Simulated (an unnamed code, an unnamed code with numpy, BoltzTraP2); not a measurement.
## LaScSe3 (invented, perovskite type): Seebeck coefficient, 300 K against p-type doping, fitted and tested on a withheld row

System: LaScSe3 (invented, perovskite type), 1 La, 1 Sc and 3 Se in the cell, space group Pm-3m. Cell as run: a = 5.117, b = 5.117, c = 5.117 Å, angles 90.0, 90.0, 90.0°, 5 atoms. From the study “Carriers in LaScSe3 (invented, perovskite type)”.

Method: DFT PBE, scalar-relativistic, plane waves, PAW (unnamed code). Settings shared by all rows: cutoff 420 eV. The valence top is 3-fold degenerate, so holes have several branches whose masses depend on direction. Spin–orbit coupling, left out here, would split a branch off, which lowers the hole density of states and the p-type Seebeck coefficient. Semilocal functionals usually give gaps that are too small, and light masses that are too light along with them. Spin–orbit coupling is left out, which can shift and split bands of the heavier elements. The structure was built on a prototype and is not known to exist; its stability against other structures was not tested.

Boltzmann transport in rigid bands with a constant relaxation time, without phonon drag. Mean of the diagonal.

The table, with one value held back:

```csv
p-type doping (cm⁻³),"Seebeck coefficient, 300 K (μV/K)"
1.000e17,823.6
1.000e18,625.2
3.000e18,530.7
1.000e19,427.5
3.000e19,?
1.000e20,235.8
3.000e20,154.9
1.000e21,80.7
```

**Question.** Fit the rows given and predict the Seebeck coefficient, 300 K at p-type doping = 3.000e19 cm⁻³.

**Law.** For a non-degenerate semiconductor the Seebeck coefficient moves by (k/e) ln 10 = 198 μV/K for each decade of carriers, a straight line in log10 n. Only rows with |S| over 200 μV/K (a picked bound, near the onset of degeneracy) and past any maximum of |S| are used. In symbols, S = c0 + c1 log10 n, with Seebeck coefficient, 300 K in μV/K.

**Fit.** Least squares on 5 rows: the means are 18.4954 for log10 n and 528.56 for the value; the sums about the means are Sxx = 5.00042 and Sxy = -980.599. So c1 = Sxy/Sxx = -196.103 and c0 = 528.56 − c1 × 18.4954 = 4155.57.

```
p-type doping (cm⁻³)  log10 n  computed     fit  computed − fit
            1.000e17       17     823.6  821.82            1.78
            1.000e18       18     625.2  625.72           -0.52
            3.000e18   18.477     530.7  532.17           -1.47
            1.000e19       19     427.5  429.61           -2.11
            1.000e20       20     235.8  233.51            2.29
```

The slope is -196 μV/K a decade, 99 % of the non-degenerate 198.

**Prediction.** At p-type doping = 3.000e19 cm⁻³, log10 n = 19.477, so the law predicts 336.07 μV/K. The computed value is 334.3 μV/K, 1.77 below the prediction (0.5 % of it). The row lies between fitted rows, so this is an interpolation. The miss is about equal to the rms residual of the fit, 1.75.

Wall times in the study that this comes from, which may hold more runs than are used here (unnamed code, PBE, LaScSe3, 5 atoms, cutoff 420 eV), all on 4 threads of Intel Xeon Platinum 8259CL at 2.50GHz (Skylake/Cascade Lake), shared host:

| run | k-mesh | dense mesh | runs | wall time |
| --- | --- | --- | --- | --- |
| SCF | 4×4×4 | – | 1 | 1.6 s |
| cell relaxation | 8×8×8 | – | 1 | 25 s |
| SCF | 8×8×8 | – | 1 | 3.2 s |
| cell relaxation | 6×6×6 | – | 3 | 3.1 to 4.6 s each |
| SCF, dense-mesh levels and bands, from a saved state | 6×6×6 | 10×10×10 | 1 | 6.1 s |
| SCF and states at listed k-points, from a saved state | 6×6×6 | – | 1 | 8.6 s |

[Launcher and loader lines and one remark on files are left out of these logs.]

[Logs are printed without paths, hosts, clocks, repeated set-up lines and the standing remarks that a program may print on its own settings, such as how far it seeks lower states.]

[Hosts, paths, dates, database ids (printed as entryN), source tags and the programs' standing remarks are cut or masked in the printed files.]
